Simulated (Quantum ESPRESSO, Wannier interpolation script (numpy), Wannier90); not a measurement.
# Berry curvature and Hall response of 2H MnSeTe monolayer, part 2 of 3

Aim: the intrinsic anomalous Hall and Nernst conductivities of 2H MnSeTe monolayer, and how far they are converged.

Quantum ESPRESSO and Wannier90; PBE, plane waves, spinors with spin–orbit coupling; Wannier interpolation.

So far. Step 3 (Relaxation): Over 11 geometries the lattice constant goes from 3.550 to 3.595 Å and the thickness between the outer atoms from 3.20 to 3.17 Å; the total force ends at 0.010 eV/Å. Step 4 (SCF on spinors): The run ends ferromagnetic, in the typed pattern.

**8. Wannier90**

Level of this step: PBE plane-wave DFT on spinors with spin-orbit coupling, PseudoDojo norm-conserving fully relativistic potentials; Wannier functions (Wannier90).

The subspace is chosen for smoothness across the zone with the frozen states kept; with no localisation steps the functions are the projections of the trial orbitals on that subspace.

w.win reads:

```
num_wann = 28
num_bands = 94
exclude_bands = 1-28
dis_win_max = 20.1
dis_froz_max = 4.13
dis_num_iter = 100
dis_conv_tol = 1e-7
dis_mix_ratio = 0.8
num_iter = 0
conv_tol = 1e-6
conv_window = 4
num_print_cycles = 50
guiding_centres = true
spinors = true
spn_formatted = true
write_u_matrices = true
begin projections
f=-0.000000,-0.000000,0.507311:s;d
f=0.333333,0.666667,0.592543:s;p
f=0.333333,0.666667,0.400147:s;p
end projections
begin unit_cell_cart
ang
 3.59482261 0.00000000 0.00000000
 -1.79741131 3.11320771 0.00000000
 0.00000000 0.00000000 16.47000000
end unit_cell_cart
begin atoms_frac
Mn -0.00000000 -0.00000000 0.50731091
Se 0.33333333 0.66666667 0.59254252
Te 0.33333333 0.66666667 0.40014657
end atoms_frac
mp_grid = 5 5 1
begin kpoints
 0.0000000000 0.0000000000 0.0000000000
 0.0000000000 0.2000000000 0.0000000000
 0.0000000000 0.4000000000 0.0000000000
 ... (the rest of the uniform mesh)
end kpoints
```

Command:

```sh
$ OMP_NUM_THREADS=1 mpirun -n 4 wannier90.x w > wannier90.out
```

Log:

```text
[excerpt: banners, tables of k-points and intermediate centres left out]
                                    SYSTEM
                                    ------
                              Lattice Vectors (Ang)
                    a_1     3.594823   0.000000   0.000000
                    a_2    -1.797411   3.113208   0.000000
                    a_3     0.000000   0.000000  16.470000
                   Unit Cell Volume:     184.32284  (Ang^3)
                        Reciprocal-Space Vectors (Ang^-1)
                    b_1     1.747843   1.009118  -0.000000
                    b_2     0.000000   2.018235   0.000000
                    b_3     0.000000  -0.000000   0.381493
 *----------------------------------------------------------------------------*
 |   Site       Fractional Coordinate          Cartesian Coordinate (Ang)     |
 +----------------------------------------------------------------------------+
 | mn   1   0.00000   0.00000   0.50731   |    0.00000   0.00000   8.35541    |
 | se   1   0.33333   0.66667   0.59254   |   -0.00000   2.07547   9.75918    |
 | te   1   0.33333   0.66667   0.40015   |   -0.00000   2.07547   6.59041    |
 *----------------------------------------------------------------------------*
                                ------------
[... cut ...]
  WF centre and spread   10  (  0.000000, -0.052808,  8.352592 )     1.01449170
  WF centre and spread   11  ( -0.000000,  0.025173,  8.354410 )     0.66984631
  WF centre and spread   12  (  0.000000,  0.052852,  8.352592 )     1.01449729
  WF centre and spread   13  ( -0.000017,  2.075482,  9.732203 )     1.25995906
  WF centre and spread   14  ( -0.000017,  2.075482,  9.730591 )     1.27908457
  WF centre and spread   15  ( -0.000000,  2.075472,  9.706860 )     2.13070391
  WF centre and spread   16  ( -0.000000,  2.075472,  9.741147 )     2.11214569
  WF centre and spread   17  (  0.000018,  2.157287,  9.592400 )     2.23025606
  WF centre and spread   18  (  0.000018,  2.148223,  9.628114 )     2.16371860
  WF centre and spread   19  ( -0.000000,  1.989919,  9.592401 )     2.23043758
  WF centre and spread   20  ( -0.000000,  1.999558,  9.628115 )     2.16385606
  WF centre and spread   21  ( -0.000016,  2.075481,  6.603948 )     1.39670584
  WF centre and spread   22  ( -0.000016,  2.075481,  6.603490 )     1.39410993
  WF centre and spread   23  ( -0.000001,  2.075472,  6.568047 )     2.41934456
  WF centre and spread   24  ( -0.000001,  2.075473,  6.540545 )     2.35737168
  WF centre and spread   25  (  0.000014,  1.995598,  6.588295 )     2.18150653
  WF centre and spread   26  (  0.000014,  1.997759,  6.548298 )     2.14064090
  WF centre and spread   27  ( -0.000001,  2.158806,  6.588298 )     2.18179651
  WF centre and spread   28  ( -0.000001,  2.156379,  6.548304 )     2.14086082
  Sum of centres and spreads ( -0.000031, 33.207506,228.215345 )    44.27378774
         Spreads (Ang^2)       Omega I      =    30.326019156
        ================       Omega D      =     0.063878880
                               Omega OD     =    13.883889533
    Final Spread (Ang^2)       Omega Total  =    44.273787570
 Writing checkpoint file w.chk... done
 *---------------------------------------------------------------------------*
 |                               PLOTTING                                    |
 *---------------------------------------------------------------------------*
 *===========================================================================*
 *===========================================================================*
 All done: wannier90 exiting
```

Wannier90's subspace iteration was stopped at its cap, which is common practice; the check of the interpolation is the first test of the model.

Read from the output:

| Item | Value |
| --- | --- |
| gauge-invariant spread | 30.33 Å² |
| diagonal spread | 0.06388 Å² |
| off-diagonal spread | 13.88 Å² |
| total spread | 44.27 Å² |

**9. Check of the interpolation**

Before any sum the model is held against the path.

w.win reads:

```
(the same file with)
geninterp = true
```

Command:

```sh
$ OMP_NUM_THREADS=1 postw90.x w > geninterp.out
```

Log:

```text
[excerpt: banners, tables of k-points and intermediate centres left out]
                                    SYSTEM
                                    ------
                              Lattice Vectors (Ang)
                    a_1     3.594823   0.000000   0.000000
                    a_2    -1.797411   3.113208   0.000000
                    a_3     0.000000   0.000000  16.470000
                   Unit Cell Volume:     184.32284  (Ang^3)
                        Reciprocal-Space Vectors (Ang^-1)
                    b_1     1.747843   1.009118  -0.000000
                    b_2     0.000000   2.018235   0.000000
                    b_3     0.000000  -0.000000   0.381493
 *----------------------------------------------------------------------------*
 |   Site       Fractional Coordinate          Cartesian Coordinate (Ang)     |
 +----------------------------------------------------------------------------+
 | mn   1   0.00000   0.00000   0.50731   |    0.00000   0.00000   8.35541    |
 | se   1   0.33333   0.66667   0.59254   |   -0.00000   2.07547   9.75918    |
 | te   1   0.33333   0.66667   0.40015   |   -0.00000   2.07547   6.59041    |
 *----------------------------------------------------------------------------*
 *-------------------------------- POSTW90 -----------------------------------*
 |  Number of Wannier Functions               :                28             |
 |  Number of electrons per state             :                 1             |
 |  Scissor shift applied to conduction bands :             0.000             |
 |  Number of valence bands                   :       not defined             |
 |  Fermi energy (eV)                         :             0.000             |
 |  Output verbosity (1=low, 5=high)          :                 1             |
[... cut ...]
 *----------------------------------------------------------------------------*
 *----------------------------------------------------------------------------*
 *------------------------Generic Band Interpolation--------------------------*
 |  Compute Properties at given k-points      :                 T             |
 |  Calculate band gradients                  :                 F             |
 |  Write data into a single file             :                 T             |
 *----------------------------------------------------------------------------*
 *---------------------------------- K-MESH ----------------------------------*
 +----------------------------------------------------------------------------+
 |                    Distance to Nearest-Neighbour Shells                    |
 |                    ------------------------------------                    |
 |          Shell             Distance (Ang^-1)          Multiplicity         |
 |          -----             -----------------          ------------         |
 +----------------------------------------------------------------------------+
 | The b-vectors are chosen automatically                                     |
 | The following shells are used:                       1,  2                 |
 +----------------------------------------------------------------------------+
 |                        Shell   # Nearest-Neighbours                        |
 |                        -----   --------------------                        |
 |                          1               2                                 |
 |                          2               6                                 |
 +----------------------------------------------------------------------------+
 | Completeness relation is fully satisfied [Eq. (B1), PRB 56, 12847 (1997)]  |
 +----------------------------------------------------------------------------+
 |                  b_k Vectors (Ang^-1) and Weights (Ang^2)                  |
 |                  ----------------------------------------                  |
 |            No.         b_k(x)      b_k(y)      b_k(z)        w_b           |
 |            ---        --------------------------------     --------        |
 +----------------------------------------------------------------------------+
 |                           b_k Directions (Ang^-1)                          |
 |                           -----------------------                          |
 |            No.           x           y           z                         |
 |            ---        --------------------------------                     |
 +----------------------------------------------------------------------------+
 Reading restart information from file w.chk :
 written on   at 02:25:48 ... done
 *---------------------------------------------------------------------------*
 |                      Generic Band Interpolation routines                  |
 *---------------------------------------------------------------------------*
 |                                All done.                                  |
 *---------------------------------------------------------------------------*
 *===========================================================================*
 *===========================================================================*
 All done: postw90 exiting
```

Wannier model against the run's bands. Electronic bands along the path, in eV, zero at the Fermi level; # counts the bands kept:

```tsv
point	#12	#13	#14	#15	#16	#17	#18	#19
Γ	-0.67	-0.45	0.77	1.03	1.04	1.52	1.86	2.17
halfway	-1.36	-1.03	-0.99	-0.03	0.10	0.51	1.30	1.47
M	-1.80	-1.33	-1.27	-0.98	0.22	1.06	1.25	1.38
halfway	-2.26	-2.20	-1.28	-1.12	0.32	0.45	1.16	1.34
K	-2.45	-2.40	-1.20	-1.16	-0.25	0.57	1.20	1.31
halfway	-1.44	-1.26	-0.98	-0.67	0.10	0.46	1.07	1.22
Γ	-0.67	-0.45	0.77	1.03	1.04	1.52	1.86	2.17
```

The same for DFT:

```tsv
point	#12	#13	#14	#15	#16	#17	#18	#19
Γ	-0.67	-0.45	0.77	1.03	1.04	1.52	1.86	2.17
M	-1.81	-1.34	-1.28	-0.99	0.21	1.05	1.26	1.38
K	-2.46	-2.40	-1.18	-1.16	-0.23	0.57	1.21	1.30
Γ	-0.67	-0.45	0.77	1.03	1.04	1.52	1.86	2.17
```

This step gave:

```yaml
miss_along_the_path_near_the_fermi_energy_r_m_s: 0.013 eV
miss_along_the_path_near_the_fermi_energy_largest: 0.0573 eV
```

**10. Hall conductivity by postw90**

postw90 sums the same curvature point by point at zero temperature, here on a coarse mesh as a check of size and sign.

w.win reads:

```
(the same file with)
berry = true
berry_task = ahc
berry_kmesh = 50 50 1
berry_curv_adpt_kmesh = 3
berry_curv_adpt_kmesh_thresh = 50
fermi_energy_min = 0.1318
fermi_energy_max = 2.1318
fermi_energy_step = 0.1
```

Command:

```sh
$ OMP_NUM_THREADS=1 mpirun -n 4 postw90.x w > ahc.out
```

Log:

```text
[excerpt: banners, tables of k-points and intermediate centres left out]
                                    SYSTEM
                                    ------
                              Lattice Vectors (Ang)
                    a_1     3.594823   0.000000   0.000000
                    a_2    -1.797411   3.113208   0.000000
                    a_3     0.000000   0.000000  16.470000
                   Unit Cell Volume:     184.32284  (Ang^3)
                        Reciprocal-Space Vectors (Ang^-1)
                    b_1     1.747843   1.009118  -0.000000
                    b_2     0.000000   2.018235   0.000000
                    b_3     0.000000  -0.000000   0.381493
 *----------------------------------------------------------------------------*
 |   Site       Fractional Coordinate          Cartesian Coordinate (Ang)     |
 +----------------------------------------------------------------------------+
 | mn   1   0.00000   0.00000   0.50731   |    0.00000   0.00000   8.35541    |
 | se   1   0.33333   0.66667   0.59254   |   -0.00000   2.07547   9.75918    |
 | te   1   0.33333   0.66667   0.40015   |   -0.00000   2.07547   6.59041    |
 *----------------------------------------------------------------------------*
 *-------------------------------- POSTW90 -----------------------------------*
 |  Number of Wannier Functions               :                28             |
 |  Number of electrons per state             :                 1             |
 |  Scissor shift applied to conduction bands :             0.000             |
 |  Number of valence bands                   :       not defined             |
 |  Fermi energy     :      21 steps from    0.132 to    2.132 eV             |
 |  Output verbosity (1=low, 5=high)          :                 1             |
[... cut ...]
 ==========     0.0568    -0.1022    35.4895
 Fermi energy (ev):    1.1318
  Points triggering refinement:   20( 0.80%)
 AHC (S/cm)       x          y          z
 ==========     0.0268     1.0839    -5.1064
 Fermi energy (ev):    1.2318
  Points triggering refinement:    0( 0.00%)
 AHC (S/cm)       x          y          z
 ==========     0.0142    -0.0781   -72.4208
 Fermi energy (ev):    1.3318
  Points triggering refinement:    0( 0.00%)
 AHC (S/cm)       x          y          z
 ==========     0.0193    -0.0883   -95.4691
 Fermi energy (ev):    1.4318
  Points triggering refinement:    0( 0.00%)
 AHC (S/cm)       x          y          z
 ==========    -0.0261    -0.3172   -74.9311
 Fermi energy (ev):    1.5318
  Points triggering refinement:   29( 1.16%)
 AHC (S/cm)       x          y          z
 ==========    -0.3615     1.0301   -86.7854
 Fermi energy (ev):    1.6318
  Points triggering refinement:    0( 0.00%)
 AHC (S/cm)       x          y          z
 ==========    -0.1070    -0.5116  -202.8512
 Fermi energy (ev):    1.7318
  Points triggering refinement:    7( 0.28%)
 AHC (S/cm)       x          y          z
 ==========    -0.4810     1.2036  -203.5850
 Fermi energy (ev):    1.8318
  Points triggering refinement:    0( 0.00%)
 AHC (S/cm)       x          y          z
 ==========     0.0977     0.8897  -197.2970
 Fermi energy (ev):    1.9318
  Points triggering refinement:    0( 0.00%)
 AHC (S/cm)       x          y          z
 ==========    -0.0294     0.3433  -171.7750
 Fermi energy (ev):    2.0318
  Points triggering refinement:    0( 0.00%)
 AHC (S/cm)       x          y          z
 ==========    -0.1254     1.0471   -78.3173
 Fermi energy (ev):    2.1318
  Points triggering refinement:   12( 0.48%)
 AHC (S/cm)       x          y          z
 ==========    -0.0014    -0.1754    23.3349
 *===========================================================================*
 *===========================================================================*
 All done: postw90 exiting
```

T = 0 K, mesh [50, 50, 1]. Anomalous Hall conductivity, xy against shift of the Fermi energy, zero at the Fermi energy typed for the model:

```tsv
shift of the Fermi energy (eV)	anomalous Hall conductivity, xy (e²/h)
-1.000	-0.334
-0.900	0.37
-0.800	0.636
-0.700	0.388
-0.600	0.044
-0.500	-0.079
-0.400	-0.062
-0.300	-0.059
-0.200	0.029
-0.100	0.151
0.000	-0.022
0.100	-0.308
0.200	-0.406
0.300	-0.318
0.400	-0.369
0.500	-0.863
0.600	-0.866
0.700	-0.839
0.800	-0.73
0.900	-0.333
1.000	0.099
```

The scan is centred on the Fermi energy typed for the model. At zero temperature and on this coarse mesh it is a rough check: at zero shift it gives -0.022 against -0.545 from the script's dense sum, whose Fermi energy is moved by +75 meV.

(Part 2 of 3 ends here.)

[Logs and program files are shortened in this print: banners, set-up blocks, solver, clock and traceback lines can be left out without a mark of their own.]

[Logs are printed without paths, hosts, clocks, repeated set-up lines and the standing remarks that a program may print on its own settings, such as how far it seeks lower states.]

[Hosts, paths, dates, database ids (printed as entryN), source tags and the programs' standing remarks are cut or masked in the printed files.]

[Where a cell is said to come from a database of computed structures, the database is the Materials Project.]

[Lattice constants of own cells that a recipe calls measured were typed without a cited source.]

[This study's Quantum ESPRESSO runs used version 7.5.]
